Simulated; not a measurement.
# WSi2P4 monolayer in a perpendicular field

Wanted: the out-of-plane response of the WSi2P4 monolayer. A positive field points along +c.

Calculated with an electronic-structure code; plane-wave DFT, PBEsol-D3(BJ), built-in PAW, in the first sound run; inputs show where later runs differ.

## Step 1: The structure

The cell holds 7 atoms: 4 P, 2 Si and 1 W. Its edges and angles: a = 3.480 Å, b = 3.480 Å, c = 26.511 Å, α = 90.0°, β = 90.0°, γ = 120.0°. Vacuum lies along c.

As a file:

```cif
data_structure
_symmetry_space_group_name_H-M 'P 1'
_symmetry_Int_Tables_number 1
_cell_length_a 3.4800
_cell_length_b 3.4800
_cell_length_c 26.5111
_cell_angle_alpha 90.000
_cell_angle_beta 90.000
_cell_angle_gamma 120.000
_cell_volume 278.05
loop_
_atom_site_label
_atom_site_type_symbol
_atom_site_fract_x
_atom_site_fract_y
_atom_site_fract_z
_atom_site_occupancy
P1 P 0.00000 0.00000 0.33948 1
Si2 Si 0.33333 0.66667 0.36379 1
P3 P 0.33333 0.66667 0.44338 1
W4 W 0.00000 0.00000 0.50000 1
P5 P 0.33333 0.66667 0.55662 1
Si6 Si 0.33333 0.66667 0.63621 1
P7 P 0.00000 0.00000 0.66052 1
```

## Step 2: Relaxing the slab

The starting cell is a guess, so the in-plane lattice and the atoms are relaxed first, with the slab cut off from its images along the normal. The program lengthens the vector along the normal by itself, so c and the volume that it reports differ from the typed ones.

The input, input.yaml:

```yaml
crystal:
  lattice:
    - [3.48, 0.0, 0.0]
    - [-1.74, 3.0137684052, 0.0]
    - [0.0, 0.0, 26.5110506903]
  atoms:
    - { symbol: P, position: [0.0, 0.0, 0.3394810755] }
    - { symbol: Si, position: [0.3333333333, 0.6666666667, 0.363789344] }
    - { symbol: P, position: [0.3333333333, 0.6666666667, 0.4433787961] }
    - { symbol: W, position: [0.0, 0.0, 0.5] }
    - { symbol: P, position: [0.3333333333, 0.6666666667, 0.5566212039] }
    - { symbol: Si, position: [0.3333333333, 0.6666666667, 0.636210656] }
    - { symbol: P, position: [0.0, 0.0, 0.6605189245] }
  periodic: [true, true, false]
kpoints:
  mp_grid: { grid: [12, 12, 1] }
hamiltonian:
  xc: pbesol
  dispersion: d3bj
scf:
  occupations: { method: fermi_dirac, width: 0.05 }
  convergence: { dr2_threshold: 1.0e-09 }
relax:
  f_tol: 0.004
  max_steps: 90
  cell: {}
output:
  write_potential: true
  write_density: true
  volumetric_format: npy
```

The run is started by

```sh
> dft run input.yaml --threads 4 --pin off --max-ram 6144MiB --backend cpu --events-out ev --progress --plain --runs-dir out
```

Numbers of over 12 decimals in the logs are rounded to 6 here.

Output:

```text
Warning: crystal.periodic: the lattice vector that does not repeat stood 0.000° off the slab's normal, 26.511 Å along it as the deck builds it. The run solves the slab on a vector along the normal, 40.822 Å long, with every atom where it was (on the deck's vector they left 18.00 Å outside them, and the widest stretch free of ions among them is 2.11 Å). A fractional position that the run reports is one of the run's ce [...]
Warning: relax.cell: scf.convergence.dr2_threshold = 1e-9 eV is looser than the 2.04284727655e-10 eV advised for a relaxation that steers and ends on the stress (1e-10 eV for each atom of the cell: 7, times the square of relax.cell.stress_2d_tol = 0.05 N/m over 18.5 Å (the atoms' height at the walk's start and 5 Å past either face), 2.701e-2 GPa, over a crystal's default 0.05). What an SCF threshold leaves in a stress goes as its square root, and in the free energy as the threshold itself, and one threshold admits the most on a small cell: [figures from the program's tests cut] Set scf.convergence.dr2_threshold to 2.04284727655e-10 eV or tighter. [rest of the remark cut]
crystal.periodic: the lattice vector that does not repeat stood 0.000° off the slab's normal, 26.511 Å along it as the deck builds it. The run solves the slab on a vector along the normal, 40.822 Å long, with every atom where it was (on the deck's vector they left 18.00 Å outside them, and the widest stretch free of ions among them is 2.11 Å). A fractional position that the run reports is one of the run's cell, which [...]
Engine: dft, aarch64-unknown-linux-gnu
Pseudopotentials: kind: paw
Pseudopotential: P, paw, valence charge 5, recommended cutoff 420 eV (normal), P.paw
Pseudopotential: Si, paw, valence charge 4, recommended cutoff 420 eV (normal), Si.paw
Pseudopotential: W, paw, valence charge 14, recommended cutoff 420 eV (normal), W.paw
Functional definition: PBEsol
  exchange = pbesol_x
  correlation = pbesol_c
Crystal: 7 atoms, lattice volume = 428.139 Å³
Basis set: ecut = 420 eV, 8363 PW (Γ), exchange–correlation on 48×48×576 points (8 copies of the dense FFT grid, shifted against one another)
Bands: 28, of which v1, the nominal top of the filled ones, is band 21 counted from 1 (20 counted from 0)
Symmetry: 12 space group operations
Space group: P-6m2 (ITA 187), of the structure as read, at distance tolerance 7.5e-5 Å
k-points: 19 of 144 (time reversal used)
Non-local potential: P, projectors of the file, l = 0: 2, l = 1: 2, l = 2: 2
Non-local potential: Si, projectors of the file, l = 0: 2, l = 1: 2, l = 2: 2
Non-local potential: W, projectors of the file, l = 0: 3, l = 1: 2, l = 2: 2, l = 3: 1
PAW form: soft (Blöchl's): semilocal exchange-correlation on the pseudo side does not see the compensation charge
PAW frozen core: P, regenerated for the run's functional, and the local potential with it (the file was generated under x = pbe(κ = 0.804, μ = 0.219515), c = pbe(β = 0.066725))
PAW frozen core: Si, regenerated for the run's functional, and the local potential with it (the file was generated under x = pbe(κ = 0.804, μ = 0.219515), c = pbe(β = 0.066725))
PAW frozen core: W, regenerated for the run's functional, and the local potential with it (the file was generated under x = pbe(κ = 0.804, μ = 0.219515), c = pbe(β = 0.066725))
PAW one-centre angular grid: P, 110 points (default); XC on 64 Gauss nodes
PAW one-centre angular grid: Si, 110 points (default); XC on 64 Gauss nodes
PAW one-centre angular grid: W, 590 points (default); XC on 64 Gauss nodes
Initial density: superposition of atomic densities (neutral atoms: chi_scale 0, normalization atom), corrected by the library's trained network
Initial wavefunctions: pseudopotential atomic-orbital guess
Functional: x = pbesol(κ = 0.804, μ = 0.123457), c = pbesol(β = 0.046)
SCF iter   1: F=—  HF=-14461.988825 eV  |F-HF|=—  |Δ(HF+E_count)|=         —  Δρ=5.38e-3  dr2=1.32e0  ethr=1.77e-3  ⟨swp⟩=15.9  Hψ=4958  notcnv=0
preconditioner: auto → Resta (q_TF=auto, 1.853 Å⁻¹)  ε∞=2.6  [insulator: Δε(μ)=0.559 eV  Ē_g=8.226 eV  σ=0.050 eV  W_gap=0.99  n_scr=24 (ndim 8)  ℏωp=10.5 eV  f_vac=0.689  D(μ)=0.01/eV (n_scr^D=0)  ε∞_Penn≈2.6  vacuum switching on, ρ_ref=4.9e-3 e/Å³]
SCF iter   2: F=—  HF=-14462.158288 eV  |F-HF|=—  |Δ(HF+E_count)|=   1.69e-1  Δρ=1.02e-2  dr2=4.45e0  ethr=1.77e-3  ⟨swp⟩=4.9  Hψ=1222  notcnv=0  defer=29  recentre
preconditioner: auto → LDOS  [metal: Δε(μ)=0.055 eV  Ē_g=8.299 eV  σ=0.050 eV  W_gap=0.27  n_scr=24 (ndim 8)  ℏωp=10.5 eV  f_vac=0.689  D(μ)=1.97/eV (n_scr^D=10)  β→1.0]
SCF iter   3: F=—  HF=-14461.873094 eV  |F-HF|=—  |Δ(HF+E_count)|=   2.85e-1  Δρ=2.07e-3  dr2=2.26e-1  ethr=1.77e-3  ⟨swp⟩=3.9  Hψ=992  notcnv=0  defer=23
SCF iter   4: F=—  HF=-14461.852982 eV  |F-HF|=—  |Δ(HF+E_count)|=   2.01e-2  Δρ=6.86e-4  dr2=8.22e-3  ethr=5.39e-4  ⟨swp⟩=2.8  Hψ=793  notcnv=0  defer=32
SCF iter   5: F=—  HF=-14461.853962 eV  |F-HF|=—  |Δ(HF+E_count)|=   9.80e-4  Δρ=2.46e-4  dr2=4.85e-4  ethr=1.96e-5  ⟨swp⟩=3.6  Hψ=1144  notcnv=0  defer=32
SCF iter   6: F=—  HF=-14461.853895 eV  |F-HF|=—  |Δ(HF+E_count)|=   6.70e-5  Δρ=8.85e-5  dr2=1.39e-4  ethr=1.15e-6  ⟨swp⟩=3.2  Hψ=1169  notcnv=0  defer=32
SCF iter   7: F=—  HF=-14461.853890 eV  |F-HF|=—  |Δ(HF+E_count)|=   5.19e-6  Δρ=4.47e-5  dr2=3.42e-5  ethr=3.30e-7  ⟨swp⟩=2.5  Hψ=874  notcnv=0  defer=32
SCF iter   8: F=—  HF=-14461.853932 eV  |F-HF|=—  |Δ(HF+E_count)|=   4.19e-5  Δρ=1.36e-5  dr2=7.04e-6  ethr=8.14e-8  ⟨swp⟩=3.3  Hψ=1014  notcnv=0  defer=32
SCF iter   9: F=—  HF=-14461.853932 eV  |F-HF|=—  |Δ(HF+E_count)|=   2.51e-7  Δρ=4.18e-6  dr2=2.54e-7  ethr=1.68e-8  ⟨swp⟩=2.2  Hψ=784  notcnv=0  defer=32
SCF iter  10: F=—  HF=-14461.854062 eV  |F-HF|=—  |Δ(HF+E_count)|=   1.31e-4  Δρ=1.73e-6  dr2=4.23e-8  ethr=6.05e-10  ⟨swp⟩=3.1  Hψ=1110  notcnv=0  defer=32
SCF iter  11: F=-14461.854062 eV  HF=-14461.854062 eV  |F-HF|=1.78e-9  |Δ(HF+E_count)|=  9.82e-11  Δρ=3.67e-7  dr2=8.53e-10  ethr=2.38e-12  ⟨swp⟩=12.6  Hψ=5644  notcnv=0
SCF 1 converged in 11 iterations: F = -14461.854062 eV  dr2 = 8.53e-10
  greatest PAW one-centre occupation: 1.000 electrons in one spin orbital (limit 2), on the W atom at site 3 (counted from 0), in its partial waves of l = 0
relax step   1: F+E_penalty+E_count = -14461.85406249 eV  Δ(F+E_penalty+E_count) = +0.000e0 eV  max|allowed force component| = 3.675e0 eV/Å  Δτ_max = 0.0000 Å  P = +2.341 N/m  Ω = 428.139 Å³  fix = [c, alpha, beta]  reactions: c +0.000 N/m  (11 SCF iters, accepted)
Crystal: 7 atoms, lattice volume = 421.607 Å³
[...]
SCF iter   3: F=—  HF=-14463.717135 eV  |F-HF|=—  |Δ(HF+E_count)|=   8.18e-3  Δρ=1.90e-3  dr2=4.10e-2  ethr=2.32e-4  ⟨swp⟩=4.1  Hψ=1006  notcnv=0  defer=32
SCF iter   4: F=—  HF=-14463.713143 eV  |F-HF|=—  |Δ(HF+E_count)|=   3.99e-3  Δρ=5.61e-4  dr2=1.89e-3  ethr=9.77e-5  ⟨swp⟩=3.1  Hψ=943  notcnv=0  defer=32
SCF iter   5: F=—  HF=-14463.712878 eV  |F-HF|=—  |Δ(HF+E_count)|=   2.65e-4  Δρ=2.39e-4  dr2=2.53e-4  ethr=4.50e-6  ⟨swp⟩=3.3  Hψ=1001  notcnv=0  defer=32
SCF iter   6: F=—  HF=-14463.712895 eV  |F-HF|=—  |Δ(HF+E_count)|=   1.74e-5  Δρ=7.61e-5  dr2=5.21e-5  ethr=6.02e-7  ⟨swp⟩=3.2  Hψ=1064  notcnv=0  defer=32
SCF iter   7: F=—  HF=-14463.712889 eV  |F-HF|=—  |Δ(HF+E_count)|=   6.19e-6  Δρ=2.90e-5  dr2=6.83e-6  ethr=1.24e-7  ⟨swp⟩=3.2  Hψ=1114  notcnv=0  defer=32
SCF iter   8: F=—  HF=-14463.712890 eV  |F-HF|=—  |Δ(HF+E_count)|=   9.24e-7  Δρ=1.70e-5  dr2=1.67e-6  ethr=1.63e-8  ⟨swp⟩=2.8  Hψ=1060  notcnv=0  defer=32
SCF iter   9: F=—  HF=-14463.713022 eV  |F-HF|=—  |Δ(HF+E_count)|=   1.32e-4  Δρ=4.28e-6  dr2=9.62e-8  ethr=3.98e-9  ⟨swp⟩=3.2  Hψ=1113  notcnv=0  defer=32
SCF iter  10: F=—  HF=-14463.713022 eV  |F-HF|=—  |Δ(HF+E_count)|=   5.41e-9  Δρ=5.41e-7  dr2=2.12e-9  ethr=2.29e-10  ⟨swp⟩=3.3  Hψ=1159  notcnv=0  defer=32
SCF iter  11: F=-14463.713022 eV  HF=-14463.713022 eV  |F-HF|=6.18e-11  |Δ(HF+E_count)|=  2.96e-10  Δρ=1.24e-7  dr2=1.03e-10  ethr=2.38e-12  ⟨swp⟩=13.9  Hψ=5036  notcnv=0
SCF 3 converged in 11 iterations: F = -14463.713022 eV  dr2 = 1.03e-10
relax step   3: F+E_penalty+E_count = -14463.71302202 eV  Δ(F+E_penalty+E_count) = -2.700e-1 eV  max|allowed force component| = 5.310e-1 eV/Å  Δτ_max = 0.1948 Å  P = -1.263 N/m  Ω = 411.551 Å³  energy of the carried Pulay correction = +1.076e-3 eV  fix = [c, alpha, beta]  reactions: c -0.000 N/m  (11 SCF iters, accepted)
[...]
relax step   4: F+E_penalty+E_count = -14463.75095967 eV  Δ(F+E_penalty+E_count) = -3.794e-2 eV  max|allowed force component| = 1.004e-1 eV/Å  Δτ_max = 0.0785 Å  P = -0.451 N/m  Ω = 406.179 Å³  energy of the carried Pulay correction = +1.434e-3 eV  fix = [c, alpha, beta]  reactions: c -0.000 N/m  (10 SCF iters, accepted)
[...]
relax step   5: F+E_penalty+E_count = -14463.75240861 eV  Δ(F+E_penalty+E_count) = -1.449e-3 eV  max|allowed force component| = 9.170e-3 eV/Å  Δτ_max = 0.0091 Å  P = +0.032 N/m  Ω = 405.380 Å³  energy of the carried Pulay correction = +1.488e-3 eV  fix = [c, alpha, beta]  reactions: c +0.000 N/m  (8 SCF iters, accepted)
[...]
relax step   6: F+E_penalty+E_count = -14463.75241119 eV  Δ(F+E_penalty+E_count) = -2.582e-6 eV  max|allowed force component| = 8.560e-4 eV/Å  Δτ_max = 0.0016 Å  P = -0.000 N/m  Ω = 405.548 Å³  energy of the carried Pulay correction = +1.476e-3 eV  fix = [c, alpha, beta]  reactions: c -0.000 N/m  (7 SCF iters, accepted)
Initial wavefunctions: pseudopotential atomic-orbital guess (no wavefunctions were taken with the density)
iter 1 solved again at ethr=1.60e-7 eV; its pass at ethr=3.10e-3 eV (dr2=6.74e-5 eV) is discarded
SCF iter   1: F=—  HF=-14463.751264 eV  |F-HF|=—  |Δ(HF+E_count)|=         —  Δρ=3.42e-5  dr2=5.66e-7  ethr=1.60e-7  ⟨swp⟩=6.9  Hψ=8036  notcnv=0
SCF iter   2: F=—  HF=-14463.751320 eV  |F-HF|=—  |Δ(HF+E_count)|=   5.63e-5  Δρ=1.74e-5  dr2=1.44e-7  ethr=1.35e-9  ⟨swp⟩=3.7  Hψ=1335  notcnv=0
SCF iter   3: F=—  HF=-14463.751320 eV  |F-HF|=—  |Δ(HF+E_count)|=   3.23e-7  Δρ=1.58e-6  dr2=8.87e-8  ethr=3.42e-10  ⟨swp⟩=3.1  Hψ=1076  notcnv=0
SCF iter   4: F=—  HF=-14463.751320 eV  |F-HF|=—  |Δ(HF+E_count)|=   9.96e-9  Δρ=7.52e-7  dr2=2.15e-9  ethr=2.11e-10  ⟨swp⟩=2.6  Hψ=780  notcnv=0
SCF iter   5: F=-14463.751320 eV  HF=-14463.751320 eV  |F-HF|=5.93e-10  |Δ(HF+E_count)|=  7.11e-10  Δρ=3.79e-7  dr2=7.87e-10  ethr=2.38e-12  ⟨swp⟩=18.3  Hψ=5297  notcnv=0
SCF 7 converged in 5 iterations: F = -14463.751320 eV  dr2 = 7.87e-10
relax step   7: F+E_penalty+E_count = -14463.75132028 eV  Δ(F+E_penalty+E_count) = +1.091e-3 eV  max|allowed force component| = 9.908e-4 eV/Å  Δτ_max = 0.0000 Å  P = -0.019 N/m  Ω = 405.548 Å³  fix = [c, alpha, beta]  reactions: c -0.000 N/m  stress off target by 1.91e-2 N/m on what of the cell is left free  SCF on the basis re-selected at this cell (its energy is not comparable with the rows above)  (5 SCF iters)
basis re-selected at this cell: Δ(F+E_penalty+E_count) = +1.091e-3 eV, ΔP = -0.019 N/m vs the last step (what re-selecting the basis moved, of the pressure what is left beyond the Pulay correction that the steps carried, after the strain that the cell walked since its last selection, with what the two solves' SCF thresholds leave and, on support functions, any second-order correction that the steps lacked; it is no m [...]
SCF converged after 5 iterations
Free energy (F): -14463.751320 eV
Harris-Foulkes:  -14463.751320 eV  (|F-HF|=5.93e-10)
Internal energy: -14463.751319 eV  (E = F + TS)
E sigma→0 (E₀):  -14463.751319 eV
Entropy (-TS):   -0.000002 eV (-0.000 meV/atom)
Fermi energy:    -4.815493 eV
--- Per-component energies (eV) ---
  E_band       = -779.996731
  E_kinetic    = 822.212475
  E_local      = -111538.548036  (includes V_loc(G=0)·N_el)
  E_nonlocal   = 192.422612
  E_hartree    = 55243.777022
  E_xc         = -622.535241
  E_vxc        = -580.094888  (∫ρ·V_xc dr)
  E_paw        = -11651.203422  (= ΣΔE_a)
  E_vpaw       = -163.544635  (= ΣTr[D̂ρ^β])
  E_aug_tail   = -0.000043  (compensation charges beyond the density's cutoff)
  E_ewald      = 53091.806155
  E_disp       = -2.152138  (pairwise vdW)
  E_core_change = 0.469298  (= ΣΔE_core)
  E_smearing   = -0.000002  (= −TS)
  E_closure    = -0.000000  (closes the sum)
  Σ components = -14463.751320   (vs F -14463.751320, Δ=0.00e0)
--- Forces (eV/Å), atoms counted from 1 ---
  atom   1  P      0.00000000    -0.00000000    -0.00099084
  atom   2  Si    -0.00000000     0.00000000     0.00076471
  atom   3  P      0.00000000    -0.00000000    -0.00061457
  atom   4  W      0.00000000    -0.00000000     0.00000000
  atom   5  P      0.00000000    -0.00000000     0.00061457
  atom   6  Si    -0.00000000     0.00000000    -0.00076471
  atom   7  P      0.00000000    -0.00000000     0.00099084
  max |Σ_I F_I| component: 8.14e-16 eV/Å
--- 2D stress c σ (N/m, compression-positive) ---
       -0.019117       0.000000       0.000000
        0.000000      -0.019117      -0.000000
        0.000000      -0.000000      -0.000000
  P = ½ c Tr σ = -0.0191 N/m
--- Band table (eV; the first three rows and the last of 19) ---
  k-point 0: bands = [... 17 lower, -5.9558, -5.8910, -5.8910, -5.6828, -2.4505, -2.4505, -2.1670, -2.1670, ... 3 higher]
  k-point 1: bands = [... 17 lower, -6.2380, -6.1733, -6.0954, -5.6585, -2.6932, -2.5357, -2.2279, -2.1087, ... 3 higher]
  k-point 2: bands = [... 17 lower, -6.6393, -6.5420, -6.4156, -5.8232, -3.1487, -3.0464, -2.2545, -1.9947, ... 3 higher]
  k-point 18: bands = [... 17 lower, -8.2725, -7.0440, -6.3159, -5.3102, -4.3172, -3.9155, -3.6056, -2.9180, ... 3 higher]
  the weakly bound empty levels are not read free of the cell's end (no_gap_told)
--- Relaxed structure (6 steps of the walk, 6 accepted, 1 SCFs on fresh bases) ---
  F+E_penalty+E_count = -14463.75132028 eV   max|allowed force component| = 9.908e-4 eV/Å   (the final SCF, on the basis selected at the relaxed cell)
  cell:  # Å, volume = 405.5482 Å³
    - [3.386946, 0.0, 0]
    - [-1.693473, 2.933181, 0]
    - [0, 0, 40.822101]
  atoms:
    - { symbol: P, position: [9.166766134266632e-18, -5.2660321015938917e-17, 0.209243] }
    - { symbol: Si, position: [0.333333, 0.666667, 0.234986] }
    - { symbol: P, position: [0.333333, 0.666667, 0.289612] }
    - { symbol: W, position: [1.0573552618554993e-17, -4.9846748047362195e-17, 0.324714] }
    - { symbol: P, position: [0.333333, 0.666667, 0.359817] }
    - { symbol: Si, position: [0.333333, 0.666667, 0.414443] }
    - { symbol: P, position: [1.198033910284336e-17, -4.703317507878546e-17, 0.440186] }
```

The job ended after 2.2 min (4 threads of Arm Neoverse N1, shared host; peak memory 0.77 GiB).

Step by step:

| step | energy less that of the first step (eV) | largest force component (eV/Å) | volume (Å³) |
| --- | --- | --- | --- |
| 1 | 0.0000 | 3.6747 | 428.14 |
| 2 | -1.5889 | 1.3320 | 421.61 |
| 3 | -1.8590 | 0.5310 | 411.55 |
| 4 | -1.8969 | 0.1004 | 406.18 |
| 5 | -1.8983 | 0.0092 | 405.38 |
| 6 | -1.8983 | 0.0009 | 405.55 |
| 7* | -1.8973 | 0.0010 | 405.55 |

Relaxation steps marked * repeat the geometry before them on a plane-wave basis chosen anew for their cell, so energy and pressure can jump there.

Forces are held to the 12 operations that the run works with; a distortion that breaks them can't arise in this run.

| cell as run | before | after | change |
| --- | --- | --- | --- |
| a (Å) | 3.480 | 3.387 | -2.7 % |
| b (Å) | 3.480 | 3.387 | -2.7 % |

The atoms that moved most (Å, along periodic axes as changes of fractional coordinates times the final cell, across vacuum about the mean position):

```csv
atom,dx,dy,dz,length
P1,0.000,0.000,-0.458,0.458
P7,0.000,0.000,0.458,0.458
P5,0.000,0.000,-0.068,0.068
P3,0.000,0.000,0.068,0.068
Si6,0.000,0.000,0.052,0.052
Si2,0.000,0.000,-0.052,0.052
```

The lattice constant a goes from 3.480 to 3.387 Å.

(Continued in part 2 of 4.)

[Logs are printed without paths, hosts, clocks, repeated set-up lines and the standing remarks that a program may print on its own settings, such as how far it seeks lower states.]

[Hosts, paths, dates, database ids (printed as entryN), source tags and the programs' standing remarks are cut or masked in the printed files.]

[Maps of the electrostatic potential energy from the program leave out the sawtooth potential of an applied field or a dipole correction, so their vacuum need not be flat; planar profiles and work functions include it.]
